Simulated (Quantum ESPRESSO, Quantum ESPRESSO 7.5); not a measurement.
**1T-SnSe2, 1 layer: vacuum convergence**

Wanted: the cheapest sound input for 1T-SnSe2, 1 layer, from a series that sets result against time.

Calculated with Quantum ESPRESSO 7.5; plane-wave DFT, PBE, SSSP efficiency pseudopotentials.

### Step 1. Starting point

The cell holds 3 atoms: 2 Se and 1 Sn. Cell: a = 3.870 Å, b = 3.870 Å, c = 26.110 Å, α = 90.0°, β = 90.0°, γ = 120.0°. It derives from SnSe2. Vacuum lies along c.

### Step 2. Self-consistent run: 24 Å of vacuum

The first run is the reference of the series.

Input file c0.in:

```
&control
  prefix = 'c0'
  outdir = './out'
  pseudo_dir = './pseudo'
  calculation = 'scf'
  tprnfor = .true.
/
&system
  ibrav = 0
  nat = 3
  ntyp = 2
  ecutwfc = 45
  ecutrho = 360
  occupations = 'smearing'
  smearing = 'fd'
  degauss = 0.004
/
&electrons
  conv_thr = 1e-07
  mixing_beta = 0.4
  electron_maxstep = 120
  mixing_mode = 'local-TF'
/
ATOMIC_SPECIES
  Se  78.9710  Se_pbe_v1.uspp.F.UPF
  Sn  118.7100  Sn_pbe_v1.uspp.F.UPF
CELL_PARAMETERS angstrom
  3.87000000000000 0.00000000000000 0.00000000000000
  -1.93500000000000 3.35151831264578 0.00000000000000
  0.00000000000000 0.00000000000000 26.11048904285239
ATOMIC_POSITIONS crystal
  Se  0.666666666667 0.333333333333 0.459585417198
  Sn  0.000000000000 0.000000000000 0.500000000000
  Se  0.333333333333 0.666666666667 0.540414582802
K_POINTS automatic
  6 6 1 0 0 0
```

The run is started by

```console
OMP_NUM_THREADS=1 mpirun -n 4 pw.x -nk 2 -in c0.in > c0.out
```

The program printed:

```text
Program PWSCF v.7.5 starts
[citation notice left out]

     Parallel version (MPI & OpenMP), running on       4 processor cores
     Number of MPI processes:                 4
     Threads/MPI process:                     1

     MPI processes distributed on     1 nodes
[...]
Current dimensions of program PWSCF are:
     Max number of different atomic species (ntypx) = 10
     Max number of k-points (npk) =  40000
     Max angular momentum in pseudopotentials (lmaxx) =  4
     Message from routine setup:
     using ibrav=0 with symmetry is DISCOURAGED, use correct ibrav instead

     K-points division:     npool     =       2
     R & G space division:  proc/nbgrp/npool/nimage =       2
     Subspace diagonalization in iterative solution of the eigenvalue problem:
     a serial algorithm will be used

     Parallelization info
     --------------------
     sticks:   dense  smooth     PW     G-vecs:    dense   smooth      PW
     Min         666     330     99               131728    46628    7501
     Max         667     331    100               131741    46631    7512
     Sum        1333     661    199               263469    93259   15013

     Using Slab Decomposition

     bravais-lattice index     =            0
     lattice parameter (alat)  =       7.3132  a.u.
     unit-cell volume          =    2285.4102 (a.u.)^3
     number of atoms/cell      =            3
     number of atomic types    =            2
     number of electrons       =        26.00
     number of Kohn-Sham states=           17
     kinetic-energy cutoff     =      45.0000  Ry
     charge density cutoff     =     360.0000  Ry
     scf convergence threshold =      1.0E-07
     mixing beta               =       0.4000
     number of iterations used =            8  local-TF  mixing
     Exchange-correlation= SLA  PW   PBE  PBE
                           (   1   4   3   4   0   0   0)

     celldm(1)=   7.313240  celldm(2)=   0.000000  celldm(3)=   0.000000
     celldm(4)=   0.000000  celldm(5)=   0.000000  celldm(6)=   0.000000

     crystal axes: (cart. coord. in units of alat)
               a(1) = (   1.000000   0.000000   0.000000 )
               a(2) = (  -0.500000   0.866025   0.000000 )
               a(3) = (   0.000000   0.000000   6.746896 )

     reciprocal axes: (cart. coord. in units 2 pi/alat)
               b(1) = (  1.000000  0.577350 -0.000000 )
               b(2) = (  0.000000  1.154701  0.000000 )
               b(3) = (  0.000000 -0.000000  0.148216 )

     PseudoPot. # 1 for Se read from file:
     ./pseudo/Se_pbe_v1.uspp.F.UPF
     Pseudo is Ultrasoft + core correction, Zval =  6.0
     Generated by new atomic code, or converted to UPF format
     Using radial grid of  877 points,  6 beta functions with:
                l(1) =   0
                l(2) =   0
                l(3) =   1
                l(4) =   1
                l(5) =   2
                l(6) =   2
     Q(r) pseudized with  8 coefficients,  rinner =    1.300   1.300   1.300
                                                       1.300   1.300

     PseudoPot. # 2 for Sn read from file:
     ./pseudo/Sn_pbe_v1.uspp.F.UPF
     Pseudo is Ultrasoft + core correction, Zval = 14.0
     Generated by new atomic code, or converted to UPF format
     Using radial grid of  891 points,  6 beta functions with:
                l(1) =   0
                l(2) =   0
                l(3) =   1
                l(4) =   1
                l(5) =   2
                l(6) =   2
     Q(r) pseudized with  6 coefficients,  rinner =    1.200   1.200   1.200
                                                       1.200   1.200

     atomic species   valence    mass     pseudopotential
     Se                6.00    78.97100     Se( 1.00)
     Sn               14.00   118.71000     Sn( 1.00)

     12 Sym. Ops., with inversion, found

   Cartesian axes

     site n.     atom                  positions (alat units)
         1        Se     tau(   1) = (   0.5000000   0.2886751   3.1007752  )
         2        Sn     tau(   2) = (   0.0000000   0.0000000   3.3734482  )
         3        Se     tau(   3) = (  -0.0000000   0.5773503   3.6461212  )

     number of k points=     7  Fermi-Dirac smearing, width (Ry)=  0.0040
                       cart. coord. in units 2pi/alat
        k(    1) = (   0.0000000   0.0000000   0.0000000), wk =   0.0555556
        k(    2) = (   0.0000000   0.1924501   0.0000000), wk =   0.3333333
        k(    3) = (   0.0000000   0.3849002   0.0000000), wk =   0.3333333
        k(    4) = (   0.0000000  -0.5773503   0.0000000), wk =   0.1666667
        k(    5) = (   0.1666667   0.2886751   0.0000000), wk =   0.3333333
        k(    6) = (   0.1666667   0.4811252   0.0000000), wk =   0.6666667
        k(    7) = (   0.3333333   0.5773503   0.0000000), wk =   0.1111111

     Dense  grid:   263469 G-vectors     FFT dimensions: (  45,  45, 300)

     Smooth grid:    93259 G-vectors     FFT dimensions: (  32,  32, 216)

     Estimated max dynamical RAM per process >     286.39 MB

     Estimated total dynamical RAM >       1.06 GB

     Initial potential from superposition of free atoms

     starting charge      24.9998, renormalised to      26.0000

     negative rho (up, down):  3.529E-04 0.000E+00
     Starting wfcs are   17 randomized atomic wfcs

     total cpu time spent up to now is        1.3 secs

     per-process dynamical memory:    78.5 Mb

     Self-consistent Calculation

     iteration #  1     ecut=    45.00 Ry     beta= 0.40
     Davidson diagonalization with overlap
     ethr =  1.00E-02,  avg # of iterations =  5.3

     negative rho (up, down):  1.218E-03 0.000E+00

     total cpu time spent up to now is        2.3 secs

     total energy              =    -250.41590773 Ry
     estimated scf accuracy    <       0.58053843 Ry

     iteration #  2     ecut=    45.00 Ry     beta= 0.40
[...]
negative rho (up, down):  8.917E-03 0.000E+00

[...]
total energy              =    -250.23501581 Ry
     estimated scf accuracy    <       0.30812500 Ry

     iteration #  3     ecut=    45.00 Ry     beta= 0.40
[...]
negative rho (up, down):  1.287E-02 0.000E+00

[...]
total energy              =    -250.30607632 Ry
     estimated scf accuracy    <       0.01035775 Ry

     iteration #  4     ecut=    45.00 Ry     beta= 0.40
[...]
negative rho (up, down):  1.766E-02 0.000E+00

[...]
total energy              =    -250.30523452 Ry
     estimated scf accuracy    <       0.00393038 Ry

     iteration #  5     ecut=    45.00 Ry     beta= 0.40
[...]
negative rho (up, down):  1.609E-02 0.000E+00

[...]
total energy              =    -250.30538891 Ry
     estimated scf accuracy    <       0.00089505 Ry

     iteration #  6     ecut=    45.00 Ry     beta= 0.40
[...]
negative rho (up, down):  1.378E-02 0.000E+00

[...]
total energy              =    -250.30484535 Ry
     estimated scf accuracy    <       0.00144701 Ry

     iteration #  7     ecut=    45.00 Ry     beta= 0.40
[...]
negative rho (up, down):  9.865E-03 0.000E+00

[...]
total energy              =    -250.30497459 Ry
     estimated scf accuracy    <       0.00033059 Ry

     iteration #  8     ecut=    45.00 Ry     beta= 0.40
[...]
negative rho (up, down):  8.042E-03 0.000E+00

[...]
total energy              =    -250.30492420 Ry
     estimated scf accuracy    <       0.00017291 Ry

     iteration #  9     ecut=    45.00 Ry     beta= 0.40
[...]
negative rho (up, down):  3.142E-03 0.000E+00

[...]
total energy              =    -250.30473840 Ry
     estimated scf accuracy    <       0.00010831 Ry

     iteration # 10     ecut=    45.00 Ry     beta= 0.40
[...]
negative rho (up, down):  2.557E-03 0.000E+00

[...]
total energy              =    -250.30475064 Ry
     estimated scf accuracy    <       0.00002382 Ry

     iteration # 11     ecut=    45.00 Ry     beta= 0.40
[...]
negative rho (up, down):  4.242E-04 0.000E+00

[...]
total energy              =    -250.30474762 Ry
     estimated scf accuracy    <       0.00000978 Ry

     iteration # 12     ecut=    45.00 Ry     beta= 0.40
[...]
negative rho (up, down):  2.660E-04 0.000E+00

[...]
total energy              =    -250.30474911 Ry
     estimated scf accuracy    <       0.00000042 Ry

     iteration # 13     ecut=    45.00 Ry     beta= 0.40
[...]
negative rho (up, down):  2.142E-04 0.000E+00

[...]
total energy              =    -250.30474906 Ry
     estimated scf accuracy    <       0.00000021 Ry

     iteration # 14     ecut=    45.00 Ry     beta= 0.40
[...]
negative rho (up, down):  2.096E-04 0.000E+00

[...]
End of self-consistent calculation

          k = 0.0000 0.0000 0.0000 ( 11667 PWs)   bands (ev):

   -24.7015 -24.7015 -24.6260 -24.5488 -24.5488 -18.6641 -15.2135  -7.0587
    -5.2113  -5.2113  -4.7490  -4.7490  -3.8162  -2.1813  -0.2560   1.3429
     1.3429

          k = 0.0000 0.1925 0.0000 ( 11625 PWs)   bands (ev):

   -24.7280 -24.6893 -24.6073 -24.5540 -24.5455 -18.3636 -15.0674  -8.2925
    -6.6592  -6.4265  -5.1202  -3.8090  -3.0673  -0.8579   0.2380   1.5202
     1.9925

          k = 0.0000 0.3849 0.0000 ( 11654 PWs)   bands (ev):

   -24.7836 -24.6695 -24.5809 -24.5518 -24.5342 -17.4990 -15.0010 -10.4704
    -7.6667  -7.4706  -5.0387  -3.5074  -3.4215  -0.9360   0.9945   3.1980
     3.6771

          k = 0.0000-0.5774 0.0000 ( 11646 PWs)   bands (ev):

   -24.8116 -24.6621 -24.5814 -24.5375 -24.5258 -16.6213 -15.4884 -11.1725
    -8.2206  -7.8478  -4.6739  -4.0572  -3.3841  -1.1436   1.2800   3.8573
     4.4001

          k = 0.1667 0.2887 0.0000 ( 11626 PWs)   bands (ev):

   -24.7565 -24.6875 -24.5807 -24.5597 -24.5372 -17.7724 -14.9365  -9.9534
    -8.1563  -6.5947  -4.8781  -4.0511  -3.0119  -0.6346   1.3257   2.5690
     2.6681

          k = 0.1667 0.4811 0.0000 ( 11662 PWs)   bands (ev):

   -24.7834 -24.6875 -24.5712 -24.5479 -24.5308 -16.7283 -15.2374 -11.4710
    -8.3598  -7.4793  -5.5048  -3.5660  -3.1008  -0.5743   2.4962   3.0705
     3.6556

[...]
the Fermi energy is    -2.5274 ev

!    total energy              =    -250.30474907 Ry
     estimated scf accuracy    <          5.3E-09 Ry
     smearing contrib. (-TS)   =      -0.00000686 Ry
     internal energy E=F+TS    =    -250.30474221 Ry

     The total energy is F=E-TS. E is the sum of the following terms:
     one-electron contribution =   -1218.38956849 Ry
     hartree contribution      =     615.02617342 Ry
     xc contribution           =    -107.58733789 Ry
     ewald contribution        =     460.64599074 Ry

     convergence has been achieved in  14 iterations

     negative rho (up, down):  2.096E-04 0.000E+00

     Forces acting on atoms (cartesian axes, Ry/au):

     atom    1 type  1   force =    -0.00000000   -0.00000000   -0.20637753
     atom    2 type  2   force =     0.00000000    0.00000000    0.00000000
     atom    3 type  1   force =     0.00000000    0.00000000    0.20637753

     Total force =     0.291862     Total SCF correction =     0.000020

[...]
=------------------------------------------------------------------------------=
   JOB DONE.
=------------------------------------------------------------------------------=
```

Elapsed: 16 s, on 4 MPI ranks of AMD EPYC 9R45, shared host; peak memory 1.1 GiB; 61 s of CPU time.

This step gave:

- free energy: -3405.5696 eV
- Fermi energy: -2.527 eV
- valence top, on the run's zero: -3.012 eV
- conduction bottom, on the run's zero: -2.181 eV
- gap by band count: 0.8306 eV

The program's own clock; routines nest. Time by routine:

```csv
routine,wall time (s),calls
PWSCF,14.87,1
electrons,13.19,1
sum_band,4.16,14
newd,3.85,15
c_bands,2.89,14
cegterg,2.5,56
h_psi,1.96,348
fftw,1.81,6326
mix_rho,1.71,14
vloc_psi,1.66,348
ffts,1.34,1628
init_run,1.19,1
v_of_rho,0.85,15
fft,0.71,204
```

The run needed 14 iterations to bring the estimated error under 1e-07 Ry; the largest force on any atom, held or free, is 5.31 eV/Å, so this geometry is far from relaxed and its levels are not those of the real material.

### Step 3. Electrostatic potential

plot_num = 11 writes the bare and Hartree potential. It leaves out exchange and correlation, which fade slowly, so it flattens close to the surface.

Input file c0.pot.in:

```
&inputpp
  prefix = 'c0'
  outdir = './out'
  filplot = 'c0.pot.dat'
  plot_num = 11
/
```

The run is started by

```console
OMP_NUM_THREADS=1 mpirun -n 4 pp.x -in c0.pot.in > c0.pot.out
```

The program printed:

```text
[banner, memory and clock lines left out]
Program POST-PROC v.7.5 starts

          URL

     ./out/c0.save/

     IMPORTANT: XC functional enforced from input :
     Exchange-correlation= PBE
                           (   1   4   3   4   0   0   0)
     Any further DFT definition will be discarded
     Please, verify this is what you really want

     negative rho (up, down):  2.096E-04 0.000E+00

     Calling punch_plot, plot_num =  11
     Writing data to file  c0.pot.dat
     Message from routine chdens:
     namelist plot not found or invalid, exiting
```

Run time: 1.6 s. Hardware: 4 MPI ranks; peak memory 0.24 GiB.

Read from the output:

```
potential in the middle of the vacuum, over the valence top : 5.875 eV
```

Electrostatic potential energy of an electron; zero at the highest filled level of the SCF mesh. The potential energy, planar mean by z:

```csv
z (Å),"potential energy, planar mean (eV)"
0,5.87
1,5.87
2,5.87
3,5.87
4,5.87
5,5.87
6,5.87
7,5.87
8,5.87
9,5.87
10,5.74
11,3.47
12,-12.9
13,-12.8
14,-13.5
15,2.59
16,5.69
17,5.86
18,5.87
19,5.87
20,5.87
21,5.87
22,5.87
23,5.87
24,5.87
25,5.87
26,5.87
```

Inside the slab this potential holds the local part of the pseudopotentials, which can be repulsive at the nuclei; only its value in the vacuum has a meaning of its own.

### Step 4. Ground state: 18 Å of vacuum

c2.in, as its differences from the input of step 2:

```diff
@@ -1,3 +1,3 @@
 &control
-  prefix = 'c0'
+  prefix = 'c2'
   outdir = './out'
@@ -29,7 +29,7 @@
   -1.93500000000000 3.35151831264578 0.00000000000000
-  0.00000000000000 0.00000000000000 26.11048904285239
+  0.00000000000000 0.00000000000000 20.11048904285239
 ATOMIC_POSITIONS crystal
-  Se  0.666666666667 0.333333333333 0.459585417198
+  Se  0.666666666667 0.333333333333 0.447527654888
   Sn  0.000000000000 0.000000000000 0.500000000000
-  Se  0.333333333333 0.666666666667 0.540414582802
+  Se  0.333333333333 0.666666666667 0.552472345112
 K_POINTS automatic
```

The run is started by

```console
OMP_NUM_THREADS=1 mpirun -n 4 pw.x -nk 2 -in c2.in > c2.out
```

The program printed:

```text
[banner, memory and clock lines left out]
Program PWSCF v.7.5 starts
[...]
Message from routine setup:
[...]
number of electrons       =        26.00
     number of Kohn-Sham states=           17
     kinetic-energy cutoff     =      45.0000  Ry
     charge density cutoff     =     360.0000  Ry
[...]
number of k points=     7  Fermi-Dirac smearing, width (Ry)=  0.0040
[...]
Dense  grid:   203041 G-vectors     FFT dimensions: (  45,  45, 240)
[...]
negative rho (up, down):  2.580E-04 0.000E+00
     Starting wfcs are   17 randomized atomic wfcs
[...]
negative rho (up, down):  1.018E-03 0.000E+00
[...]
estimated scf accuracy    <       0.58084940 Ry
[...]
negative rho (up, down):  8.025E-03 0.000E+00
[...]
estimated scf accuracy    <       0.30831713 Ry
[...]
negative rho (up, down):  1.193E-02 0.000E+00
[...]
estimated scf accuracy    <       0.01013628 Ry
[...]
negative rho (up, down):  1.635E-02 0.000E+00
[...]
estimated scf accuracy    <       0.00368779 Ry
[...]
negative rho (up, down):  1.458E-02 0.000E+00
[...]
estimated scf accuracy    <       0.00080062 Ry
[...]
negative rho (up, down):  1.200E-02 0.000E+00
[...]
estimated scf accuracy    <       0.00134132 Ry
[...]
negative rho (up, down):  6.371E-03 0.000E+00
[...]
estimated scf accuracy    <       0.00022711 Ry
[...]
negative rho (up, down):  4.506E-03 0.000E+00
[...]
estimated scf accuracy    <       0.00006444 Ry
[...]
negative rho (up, down):  6.191E-04 0.000E+00
[...]
estimated scf accuracy    <       0.00002622 Ry
[...]
negative rho (up, down):  5.515E-04 0.000E+00
[...]
estimated scf accuracy    <       0.00000374 Ry
[...]
negative rho (up, down):  1.709E-04 0.000E+00
[...]
estimated scf accuracy    <       0.00000095 Ry
[...]
negative rho (up, down):  1.464E-04 0.000E+00
[...]
the Fermi energy is    -1.6726 ev
!    total energy              =    -250.30474967 Ry
     estimated scf accuracy    <       0.00000003 Ry
     smearing contrib. (-TS)   =      -0.00000687 Ry
     internal energy E=F+TS    =    -250.30474280 Ry
[...]
one-electron contribution =    -877.51034314 Ry
     hartree contribution      =     445.40208318 Ry
     xc contribution           =    -107.58714239 Ry
     ewald contribution        =     289.39065955 Ry
     convergence has been achieved in  12 iterations
     negative rho (up, down):  1.464E-04 0.000E+00
[...]
Total force =     0.291881     Total SCF correction =     0.000023
[...]
```

Run time: 11 s. Hardware: 4 MPI ranks; peak memory 0.91 GiB.

This step gave:

```
Fermi energy                         : -1.673 eV
valence top, on the run's zero       : -2.157 eV
conduction bottom, on the run's zero : -1.327 eV
gap by band count                    : 0.8303 eV
```

The program's own clock; routines nest. Time by routine:

```csv
routine,wall time (s),calls
PWSCF,10.49,1
electrons,8.88,1
sum_band,2.84,12
newd,2.61,13
c_bands,1.93,12
cegterg,1.66,48
h_psi,1.33,273
fftw,1.24,5420
init_run,1.18,1
vloc_psi,1.13,273
mix_rho,1.11,12
ffts,1.02,1378
fft,0.67,178
v_of_rho,0.59,13
```

### Step 5. Electrostatic potential

Input file c2.pot.in:

```
&inputpp
  prefix = 'c2'
  outdir = './out'
  filplot = 'c2.pot.dat'
  plot_num = 11
/
```

The run is started by

```console
OMP_NUM_THREADS=1 mpirun -n 4 pp.x -in c2.pot.in > c2.pot.out
```

It took 1.6 s on 4 MPI ranks; peak memory 0.2 GiB; 5.5 s of CPU time.

Numbers from this step:

```
potential in the middle of the vacuum, over the valence top : 5.874 eV
```

Counted from each run's own zero (the valence top), the vacuum level differs from the first run's by -1 meV.

[end of part 1 of 2]

[Logs are printed without paths, hosts, clocks, repeated set-up lines and the standing remarks that a program may print on its own settings, such as how far it seeks lower states.]

[Hosts, paths, dates, database ids (printed as entryN), source tags and the programs' standing remarks are cut or masked in the printed files.]

[Maps of the electrostatic potential energy from the unnamed code leave out the sawtooth potential of an applied field or a dipole correction, so their vacuum need not be flat; planar profiles and work functions include it.]
